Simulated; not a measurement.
## Be chain started as a dimerised line: one chain at several levels of theory

How many channels does the Be chain started as a dimerised line carry, and how sure is the answer?

Main program and level: unnamed code; DFT PBE, plane waves, PAW; relaxation of a chain's period, in the first sound run; inputs show where later runs differ.

Report form: the programs' logs are mostly left out.

## (1) Starting point

The cell holds 2 atoms: 2 Be. Cell: a = 7.500 Å, b = 7.500 Å, c = 3.648 Å, α = 90.0°, β = 90.0°, γ = 90.0°. Vacuum lies along a and b. The structure's axis is c.

As a file:

```cif
data_structure
_symmetry_space_group_name_H-M 'P 1'
_symmetry_Int_Tables_number 1
_cell_length_a 7.5000
_cell_length_b 7.5000
_cell_length_c 3.6480
_cell_angle_alpha 90.000
_cell_angle_beta 90.000
_cell_angle_gamma 90.000
_cell_volume 205.20
loop_
_atom_site_label
_atom_site_type_symbol
_atom_site_fract_x
_atom_site_fract_y
_atom_site_fract_z
_atom_site_occupancy
Be1 Be 0.50000 0.50000 0.00000 1
Be2 Be 0.50000 0.50000 0.45000 1
```

## (2) Relaxation of atoms and period, level PBE, cutoff 420 eV

Band widths follow the bond lengths, so the chain is relaxed first. The atoms and the third cell vector are free; the box across stays fixed as vacuum. Moments are seeded so that a magnetic state can form if it lies lower. A Fermi-Dirac smearing is set since the result may be a metal. The pressure printed is a third of the stress's trace over the whole box, vacuum included; only the stress along the axis is relaxed.

Contents of input.yaml:

```yaml
crystal:
  lattice:
    - [7.5, 0.0, 0.0]
    - [0.0, 7.5, 0.0]
    - [0.0, 0.0, 3.648]
  atoms:
    - { symbol: Be, position: [0.5, 0.5, 0.0], spin: 0.5 }
    - { symbol: Be, position: [0.5, 0.5, 0.45], spin: 0.5 }
magnetization:
  spin_polarized: true
kpoints:
  mp_grid: { grid: [1, 1, 22] }
scf:
  occupations: { method: fermi_dirac, width: 0.05 }
hamiltonian:
  xc: pbe
relax:
  cell: { fix: [a, b, alpha, beta, gamma] }
  max_steps: 60
```

On the command line:

```
dft run input.yaml --threads 4 --pin off --max-ram 8192MiB --backend cpu --events-out ev --progress --plain --runs-dir out
```

It took 6.9 s on 4 threads of Arm Neoverse V2, shared host; peak memory 0.42 GiB.

The steps of the relaxation:

```csv
step,energy less that of the first step (eV),largest force component (eV/Å),pressure (GPa),volume (Å³)
1,0.0000,5.8333,3.24,205.20
2,-0.8871,1.7998,1.88,215.21
3,-1.2200,0.5564,1.07,225.13
4,-1.3684,0.2480,0.34,235.39
5,-1.3957,0.0007,-0.05,242.05
6,-1.3957,0.0001,-0.06,242.36
7*,-1.3986,0.0001,-0.05,242.36
```

Relaxation steps marked * repeat the geometry before them on a plane-wave basis chosen anew for their cell, so energy and pressure can jump there.

Forces are held to the 16 operations that the run works with; a distortion that breaks them can't arise in this run.

```csv
cell as run,before,after,change
c (Å),3.648,4.309,+18.1 %
```

The atoms that moved most (Å, along periodic axes as changes of fractional coordinates times the final cell, across vacuum about the mean position):

```csv
atom,dx,dy,dz,length
Be1,0.000,0.000,-0.108,0.108
Be2,0.000,0.000,0.108,0.108
```

Final coordinates:

```
Be
1.0
     7.50000    0.00000    0.00000
     0.00000    7.50000    0.00000
     0.00000    0.00000    4.30865
Be
2
Direct
  0.50000 0.50000 0.97500
  0.50000 0.50000 0.47500
```

This step gave:

- energy at zero smearing: -180.7683 eV
- cell length along the wire: 4.309 Å

The cell's length comes to 4.309 Å with no moment. The two atoms stand evenly on a line, so the true period is half of it. That is +18 % against the start, more than a small adjustment.

## (3) The wire at its relaxed period, level PBE, cutoff 420 eV

This step: DFT PBE, plane waves, PAW; channels and complex bands of a perfect chain.

At the relaxed period the Bloch states of the perfect chain are found at each energy: those that move forward count the open channels, and those that decay describe how a disturbance dies away inside the wire itself. An energy step of 0.035 eV is under the 0.039 eV that the program asks for its thermal average at 300 K.

Contents of input.yaml:

```yaml
crystal:
  lattice:
    - [7.5, 0.0, 0.0]
    - [0.0, 7.5, 0.0]
    - [0.0, 0.0, 4.3086495418]
  atoms:
    - { symbol: Be, position: [0.5, 0.5, 0.974998904] }
    - { symbol: Be, position: [0.5, 0.5, 0.475001096] }
kpoints:
  mp_grid: { grid: [1, 1, 19] }
  band_path: { path: ["Γ", Z], npoints: 60 }
scf:
  occupations: { method: fermi_dirac, width: 0.05 }
hamiltonian:
  xc: pbe
output:
  transmission:
    e_range: [-2, 2]
    de: 0.035
    kmesh: [1, 1]
    reduced_basis: true
    leads: [[0, 0]]
  dos: { projected: true, e_range: [-6, 4] }
  write_potential: true
  write_density: true
  volumetric_format: npy
  elf: true
```

Run time: 22 s. Hardware: 4 threads; peak memory 0.42 GiB; 71 s of CPU time.

This step gave:

```yaml
energy_at_zero_smearing: -180.7684 eV
channels_at_the_energy_nearest_the_fermi_level_one_spin: 0
conductance_of_the_lead_as_this_run_defines_it: 0.001466 G₀
slowest_decay_in_the_lead_at_the_energy_nearest_the_fermi_level: 0.1314 Å⁻¹
band_gap: 0.3961 eV
```

The open channels of the lead, one spin by energy, zero at the Fermi level:

```csv
energy (eV),"open channels of the lead, one spin"
-2.000,1
-1.895,1
-1.790,1
-1.685,1
-1.615,1
-1.510,1
-1.405,1
-1.300,1
-1.195,1
-1.090,1
-0.985,1
-0.915,1
-0.810,1
-0.705,1
-0.600,1
-0.495,1
-0.390,1
-0.285,1
-0.215,1
-0.110,0
-0.005,0
0.100,0
0.205,0
0.310,2
0.415,2
0.485,2
0.590,2
0.695,2
0.800,2
0.905,2
1.010,2
1.115,2
1.185,2
1.290,2
1.395,2
1.500,2
1.605,2
1.710,2
1.815,2
1.885,2
```

The slowest values at each energy, most degenerate partners merged, listed up to 1.5 1/Å. Table of Im kz of the slowest decaying states by energy, zero at the Fermi level:

```csv
energy (eV),decay 1 (Å⁻¹),decay 2 (Å⁻¹),decay 3 (Å⁻¹),decay 4 (Å⁻¹)
-2.000,0.772,1.12,1.25,1.41
-1.790,0.734,1.10,1.23,1.40
-1.615,0.702,1.08,1.21,1.38
-1.405,0.660,1.05,1.18,1.36
-1.195,0.616,1.02,1.16,1.34
-0.985,0.568,0.993,1.14,1.32
-0.810,0.525,0.968,1.12,1.30
-0.600,0.468,0.938,1.09,1.28
-0.390,0.403,0.906,1.07,1.26
-0.215,0.340,0.879,1.04,1.24
-0.005,0.131,0.242,0.845,1.02
0.205,0.0410,0.188,0.810,0.989
0.415,0.227,0.774,0.961,1.17
0.590,0.251,0.742,0.937,1.15
0.800,0.273,0.701,0.907,1.12
1.010,0.291,0.658,0.876,1.10
1.185,0.302,0.620,0.849,1.08
1.395,0.313,0.571,0.816,1.05
1.605,0.320,0.517,0.782,1.03
1.815,0.325,0.457,0.746,0.998
```

The electronic bands at the labelled points (eV, zero at the Fermi level; v1 is the highest filled band, c1 the lowest empty one):

```csv
point,v2,v1,c1,c2,c3,c4
Γ,-3.99,-0.17,0.23,0.23,2.58,3.95
halfway,-3.63,-1.14,0.72,0.72,3.05,4.46
Z,-2.61,-2.61,2.17,2.17,2.17,2.17
```

Electrostatic potential energy in the ca plane at fractional y = 0.500, with atoms of Be within 0.2 Å of it. With pseudopotentials it is smooth inside the atoms' cores, unlike the true potential.

Values in eV, 24 rows by 14 columns, each cell a mean:
```
  1   1   1   1   1   1   1   1   1   1   1   1   1   1
  1   1   1   1   1   1   1   1   1   1   1   1   1   1
  1   1   1   1   1   1   1   1   1   1   1   1   1   1
  1   1   1   1   1   1   1   1   1   1   1   1   1   1
  1   1   1   1   1   1   1   1   1   1   1   1   1   1
  0   1   1   1   1   1   0   0   1   1   1   1   1   0
  0   0   0   1   0   0   0   0   0   0   1   0   0   0
 -2  -1   0   0   0  -1  -2  -2  -1   0   0   0  -1  -2
 -5  -3  -1   0  -1  -4  -6  -5  -3  -1   0  -1  -4  -6
-16  -9  -3  -2  -4 -10 -17 -16  -9  -3  -2  -4 -10 -17
-37 -23  -7  -3  -7 -24 -37 -37 -23  -7  -3  -7 -24 -37
-40 -31  -9  -4 -10 -32 -40 -40 -31  -9  -4 -10 -32 -40
-39 -27  -8  -3  -8 -28 -39 -39 -27  -8  -3  -8 -28 -39
-25 -14  -4  -2  -5 -15 -25 -25 -14  -4  -2  -5 -15 -25
 -8  -5  -2  -1  -2  -5  -8  -8  -5  -2  -1  -2  -5  -8
 -3  -2   0   0   0  -2  -3  -3  -2   0   0   0  -2  -3
 -1   0   0   1   0   0  -1  -1   0   0   1   0   0  -1
  0   0   1   1   1   0   0   0   0   1   1   1   0   0
  1   1   1   1   1   1   1   1   1   1   1   1   1   1
  1   1   1   1   1   1   1   1   1   1   1   1   1   1
  1   1   1   1   1   1   1   1   1   1   1   1   1   1
  1   1   1   1   1   1   1   1   1   1   1   1   1   1
  1   1   1   1   1   1   1   1   1   1   1   1   1   1
  1   1   1   1   1   1   1   1   1   1   1   1   1   1
```
Columns run along c (4.3 Å; values clipped at the 3rd and 97th percentile), rows up along a (7.5 Å). Atoms in or near the plane, at fractional coordinates: Be at (0.98, 0.50), Be at (0.47, 0.50).

ELF in the ca plane at fractional y = 0.500, with atoms of Be within 0.2 Å of it. It is the smooth field of the valence electrons, not physical close to the nuclei.

Values in units of 1e-1, 24 rows by 14 columns, each cell a mean:
```
0.0 0.0 0.0 0.0 0.0 0.0 0.0 0.0 0.0 0.0 0.0 0.0 0.0 0.0
0.0 0.0 0.1 0.1 0.1 0.0 0.0 0.0 0.0 0.1 0.1 0.1 0.0 0.0
0.1 0.1 0.2 0.2 0.2 0.1 0.1 0.1 0.1 0.2 0.2 0.2 0.1 0.1
0.2 0.3 0.5 0.7 0.5 0.3 0.2 0.2 0.3 0.5 0.7 0.5 0.3 0.2
0.4 0.7 1.4 1.8 1.4 0.7 0.4 0.4 0.7 1.4 1.8 1.4 0.7 0.4
0.9 1.8 3.6 4.5 3.5 1.7 0.9 0.9 1.8 3.6 4.5 3.5 1.7 0.9
1.7 3.4 6.3 7.3 6.1 3.3 1.7 1.7 3.4 6.3 7.3 6.1 3.3 1.7
2.7 5.6 8.6 9.2 8.5 5.4 2.6 2.7 5.6 8.6 9.2 8.5 5.4 2.6
3.1 7.2 9.6 9.8 9.5 6.9 2.9 3.1 7.2 9.6 9.8 9.5 6.9 2.9
2.4 8.1 9.9 9.9 9.9 7.8 2.1 2.4 8.1 9.9 9.9 9.9 7.8 2.1
2.2 8.7 9.8 9.8 9.8 8.5 1.8 2.2 8.7 9.8 9.8 9.8 8.5 1.8
3.9 9.5 9.9 9.9 9.9 9.5 3.7 3.9 9.5 9.9 9.9 9.9 9.5 3.7
2.7 9.0 9.8 9.8 9.8 8.8 2.1 2.7 9.0 9.8 9.8 9.8 8.8 2.1
2.0 8.3 9.8 9.9 9.8 8.1 1.8 2.0 8.3 9.8 9.9 9.8 8.1 1.8
3.0 7.6 9.7 9.9 9.7 7.4 2.7 3.0 7.6 9.7 9.9 9.7 7.4 2.7
3.0 6.2 9.0 9.5 8.9 6.0 2.8 3.0 6.2 9.0 9.5 8.9 6.0 2.8
2.1 4.3 7.4 8.3 7.3 4.1 2.1 2.1 4.3 7.4 8.3 7.3 4.1 2.1
1.2 2.3 4.5 5.4 4.3 2.1 1.1 1.2 2.3 4.5 5.4 4.3 2.1 1.1
0.6 1.1 2.1 2.8 2.1 1.0 0.6 0.6 1.1 2.1 2.8 2.1 1.0 0.6
0.2 0.4 0.7 0.9 0.7 0.4 0.2 0.2 0.4 0.7 0.9 0.7 0.4 0.2
0.1 0.2 0.3 0.3 0.3 0.2 0.1 0.1 0.2 0.3 0.3 0.3 0.2 0.1
0.0 0.1 0.1 0.1 0.1 0.1 0.0 0.0 0.1 0.1 0.1 0.1 0.1 0.0
0.0 0.0 0.0 0.1 0.0 0.0 0.0 0.0 0.0 0.0 0.1 0.0 0.0 0.0
0.0 0.0 0.0 0.0 0.0 0.0 0.0 0.0 0.0 0.0 0.0 0.0 0.0 0.0
```
Columns run along c (4.3 Å), rows up along a (7.5 Å). Atoms in or near the plane, at fractional coordinates: Be at (0.98, 0.50), Be at (0.47, 0.50).

Valence density in the ca plane at fractional y = 0.500, with atoms of Be within 0.2 Å of it. It is the smooth field of the valence electrons, not physical close to the nuclei.

Values in e/Å³, 24 rows by 14 columns, each cell a mean:
```
0.00 0.00 0.00 0.00 0.00 0.00 0.00 0.00 0.00 0.00 0.00 0.00 0.00 0.00
0.00 0.00 0.00 0.00 0.00 0.00 0.00 0.00 0.00 0.00 0.00 0.00 0.00 0.00
0.00 0.00 0.00 0.00 0.00 0.00 0.00 0.00 0.00 0.00 0.00 0.00 0.00 0.00
0.00 0.00 0.00 0.00 0.00 0.00 0.00 0.00 0.00 0.00 0.00 0.00 0.00 0.00
0.00 0.00 0.00 0.00 0.00 0.00 0.00 0.00 0.00 0.00 0.00 0.00 0.00 0.00
0.01 0.01 0.01 0.01 0.01 0.01 0.01 0.01 0.01 0.01 0.01 0.01 0.01 0.01
0.02 0.02 0.02 0.02 0.02 0.02 0.02 0.02 0.02 0.02 0.02 0.02 0.02 0.02
0.04 0.05 0.06 0.06 0.06 0.05 0.04 0.04 0.05 0.06 0.06 0.06 0.05 0.04
0.08 0.10 0.12 0.12 0.12 0.10 0.08 0.08 0.10 0.12 0.12 0.12 0.10 0.08
0.12 0.18 0.22 0.23 0.22 0.17 0.12 0.12 0.18 0.22 0.23 0.22 0.17 0.12
0.13 0.27 0.35 0.36 0.35 0.26 0.12 0.13 0.27 0.35 0.36 0.35 0.26 0.12
0.13 0.33 0.43 0.43 0.43 0.31 0.11 0.13 0.33 0.43 0.43 0.43 0.31 0.11
0.12 0.29 0.39 0.39 0.38 0.28 0.12 0.12 0.29 0.39 0.39 0.38 0.28 0.12
0.13 0.21 0.27 0.28 0.27 0.21 0.12 0.13 0.21 0.27 0.28 0.27 0.21 0.12
0.10 0.13 0.15 0.16 0.15 0.12 0.10 0.10 0.13 0.15 0.16 0.15 0.12 0.10
0.06 0.06 0.07 0.08 0.07 0.06 0.06 0.06 0.06 0.07 0.08 0.07 0.06 0.06
0.03 0.03 0.03 0.04 0.03 0.03 0.03 0.03 0.03 0.03 0.04 0.03 0.03 0.03
0.01 0.01 0.01 0.01 0.01 0.01 0.01 0.01 0.01 0.01 0.01 0.01 0.01 0.01
0.01 0.01 0.01 0.01 0.01 0.01 0.01 0.01 0.01 0.01 0.01 0.01 0.01 0.01
0.00 0.00 0.00 0.00 0.00 0.00 0.00 0.00 0.00 0.00 0.00 0.00 0.00 0.00
0.00 0.00 0.00 0.00 0.00 0.00 0.00 0.00 0.00 0.00 0.00 0.00 0.00 0.00
0.00 0.00 0.00 0.00 0.00 0.00 0.00 0.00 0.00 0.00 0.00 0.00 0.00 0.00
0.00 0.00 0.00 0.00 0.00 0.00 0.00 0.00 0.00 0.00 0.00 0.00 0.00 0.00
0.00 0.00 0.00 0.00 0.00 0.00 0.00 0.00 0.00 0.00 0.00 0.00 0.00 0.00
```
Columns run along c (4.3 Å), rows up along a (7.5 Å). Atoms in or near the plane, at fractional coordinates: Be at (0.98, 0.50), Be at (0.47, 0.50).

By hand: the program gives 2.0198 × 10^11 S/m² over the cell's cross-section of 56.25 Å² = 5.625 × 10^-19 m², so one cell conducts 1.136 × 10^-7 S. Divided by G0 = 2e²/h = 7.748 × 10^-5 S this is 0.00147 G0, a resistance of 8802 kΩ.

At the computed energy nearest the Fermi level there are 0 channels a spin, and the thermal average gives 0.00147 G₀; the gap is 0.40 eV.

## (4) The relaxed wire

This step: DFT LDA, plane waves, PAW; relaxation of a chain's period.

The relaxation is repeated under another functional. LDA has no gradient terms and tends to overbind, so it marks the short end of the likely bond lengths.

Contents of input.yaml:

```yaml
crystal:
  lattice:
    - [7.5, 0.0, 0.0]
    - [0.0, 7.5, 0.0]
    - [0.0, 0.0, 3.648]
  atoms:
    - { symbol: Be, position: [0.5, 0.5, 0.0], spin: 0.5 }
    - { symbol: Be, position: [0.5, 0.5, 0.45], spin: 0.5 }
magnetization:
  spin_polarized: true
kpoints:
  mp_grid: { grid: [1, 1, 22] }
scf:
  occupations: { method: fermi_dirac, width: 0.05 }
hamiltonian:
  xc: lda
relax:
  cell: { fix: [a, b, alpha, beta, gamma] }
  max_steps: 60
```

Wall time 5.2 s (4 threads); peak memory 0.38 GiB.

The steps of the relaxation:

```csv
step,energy less that of the first step (eV),largest force component (eV/Å),pressure (GPa),volume (Å³)
1,0.0000,5.7173,3.03,205.20
2,-0.8426,1.8271,1.67,215.42
3,-1.1402,0.5663,0.89,225.38
4,-1.2610,0.2127,0.21,235.64
5,-1.2748,0.0005,-0.06,240.43
6*,-1.2777,0.0005,-0.05,240.43
```

Relaxation steps marked * repeat the geometry before them on a plane-wave basis chosen anew for their cell, so energy and pressure can jump there.

Forces are held to the 16 operations that the run works with; a distortion that breaks them can't arise in this run.

```csv
cell as run,before,after,change
c (Å),3.648,4.274,+17.2 %
```

The atoms that moved most (Å, along periodic axes as changes of fractional coordinates times the final cell, across vacuum about the mean position):

```csv
atom,dx,dy,dz,length
Be1,0.000,0.000,-0.107,0.107
Be2,0.000,0.000,0.107,0.107
```

Final coordinates:

```cif
data_structure
_symmetry_space_group_name_H-M 'P 1'
_symmetry_Int_Tables_number 1
_cell_length_a 7.5000
_cell_length_b 7.5000
_cell_length_c 4.2743
_cell_angle_alpha 90.000
_cell_angle_beta 90.000
_cell_angle_gamma 90.000
_cell_volume 240.43
loop_
_atom_site_label
_atom_site_type_symbol
_atom_site_fract_x
_atom_site_fract_y
_atom_site_fract_z
_atom_site_occupancy
Be1 Be 0.50000 0.50000 0.97500 1
Be2 Be 0.50000 0.50000 0.47500 1
```

The cell's length comes to 4.274 Å, -0.8 % against the first run, with no moment. The two atoms stand evenly on a line, so the true period is half of it. That is +17 % against the start, more than a small adjustment.

## (5) The wire at its relaxed period, level LDA, cutoff 420 eV

This step: DFT LDA, plane waves, PAW; channels and complex bands of a perfect chain.

The channels are counted again under LDA, at the period that it gave.

Contents of input.yaml:

```yaml
crystal:
  lattice:
    - [7.5, 0.0, 0.0]
    - [0.0, 7.5, 0.0]
    - [0.0, 0.0, 4.2743434975]
  atoms:
    - { symbol: Be, position: [0.5, 0.5, 0.974995099] }
    - { symbol: Be, position: [0.5, 0.5, 0.475004901] }
kpoints:
  mp_grid: { grid: [1, 1, 19] }
  band_path: { path: ["Γ", Z], npoints: 60 }
scf:
  occupations: { method: fermi_dirac, width: 0.05 }
hamiltonian:
  xc: lda
output:
  transmission:
    e_range: [-2, 2]
    de: 0.035
    kmesh: [1, 1]
    reduced_basis: true
    leads: [[0, 0]]
  dos: { projected: true, e_range: [-6, 4] }
```

Elapsed: 19 s, on 4 threads; peak memory 0.4 GiB.

At the computed energy nearest the Fermi level there are 0 channels a spin, and the thermal average gives 0.0146 G₀; the gap is 0.29 eV.

Between step 3 and this run (LDA and another cell) the value for the conductance of the lead as this run defines it moves from 0.00147 G₀ to 0.0146 G₀ (+893 %).

## (6) Relaxing the period, cutoff 500 eV

This step: DFT r2SCAN, plane waves, PAW; relaxation of a chain's period.

The relaxation is repeated under another functional. r2SCAN also reads the kinetic-energy density; it often gives larger moments and wider gaps than PBE, at a higher cost. Against the first PBE run of this kind, the cutoff is 500 eV against 420.

Contents of input.yaml:

```yaml
crystal:
  lattice:
    - [7.5, 0.0, 0.0]
    - [0.0, 7.5, 0.0]
    - [0.0, 0.0, 3.648]
  atoms:
    - { symbol: Be, position: [0.5, 0.5, 0.0], spin: 0.5 }
    - { symbol: Be, position: [0.5, 0.5, 0.45], spin: 0.5 }
magnetization:
  spin_polarized: true
kpoints:
  mp_grid: { grid: [1, 1, 22] }
scf:
  occupations: { method: fermi_dirac, width: 0.05 }
hamiltonian:
  xc: r2scan
relax:
  cell: { fix: [a, b, alpha, beta, gamma] }
  max_steps: 60
```

Run time: 31 s. Hardware: 4 threads; peak memory 0.91 GiB.

The steps of the relaxation:

```csv
step,energy less that of the first step (eV),largest force component (eV/Å),pressure (GPa),volume (Å³)
1,0.0000,5.8784,3.24,205.20
2,-0.8969,1.8099,1.95,215.21
3,-1.2694,0.5369,1.21,225.07
4,-1.4364,0.2817,0.42,235.33
5,-1.4710,0.0847,0.04,241.54
6,-1.4728,0.0086,-0.06,243.31
7*,-1.4732,0.0086,-0.06,243.31
```

Relaxation steps marked * repeat the geometry before them on a plane-wave basis chosen anew for their cell, so energy and pressure can jump there.

The run keeps the 16 symmetry operations that it works with, so distortions that break them were not tested.

```csv
cell as run,before,after,change
c (Å),3.648,4.325,+18.6 %
```

The atoms that moved most (Å, along periodic axes as changes of fractional coordinates times the final cell, across vacuum about the mean position):

```csv
atom,dx,dy,dz,length
Be1,0.000,0.000,-0.109,0.109
Be2,0.000,0.000,0.109,0.109
```

The relaxed structure:

```
Be
1.0
     7.50000    0.00000    0.00000
     0.00000    7.50000    0.00000
     0.00000    0.00000    4.32547
Be
2
Direct
  0.50000 0.50000 0.97492
  0.50000 0.50000 0.47508
```

The cell's length comes to 4.325 Å, +0.4 % against the first run, with no moment. The two atoms stand evenly on a line, so the true period is half of it. That is +19 % against the start, more than a small adjustment.

The cell grew by 18.6 % in its periodic edges. First to last step the energy falls by 1.473 eV, across changes of basis; the largest move, 0.11 Å, is that of Be1 and 1 other atom alike.

## (7) The perfect wire, level r2SCAN, cutoff 500 eV

This step: DFT r2SCAN, plane waves, PAW; channels and complex bands of a perfect chain.

The channels are counted again under r2SCAN, at the period that it gave. Its window is narrower, to save time.

Contents of input.yaml:

```yaml
crystal:
  lattice:
    - [7.5, 0.0, 0.0]
    - [0.0, 7.5, 0.0]
    - [0.0, 0.0, 4.3254692495]
  atoms:
    - { symbol: Be, position: [0.5, 0.5, 0.974915112] }
    - { symbol: Be, position: [0.5, 0.5, 0.475084888] }
kpoints:
  mp_grid: { grid: [1, 1, 19] }
  band_path: { path: ["Γ", Z], npoints: 60 }
scf:
  occupations: { method: fermi_dirac, width: 0.05 }
hamiltonian:
  xc: r2scan
output:
  transmission:
    e_range: [-0.7, 0.7]
    de: 0.035
    kmesh: [1, 1]
    reduced_basis: true
    leads: [[0, 0]]
  dos: { projected: true, e_range: [-6, 4] }
```

Elapsed: 34 s, on 4 threads; peak memory 0.83 GiB; 1.9 min of CPU time.

At the computed energy nearest the Fermi level there are 0 channels a spin, and the thermal average gives 1.2e-5 G₀; the gap is 0.64 eV.

(Continued in part 2 of 2.)

[Logs are printed without paths, hosts, clocks, repeated set-up lines and the standing remarks that a program may print on its own settings, such as how far it seeks lower states.]

[Hosts, paths, dates, database ids (printed as entryN), source tags and the programs' standing remarks are cut or masked in the printed files.]
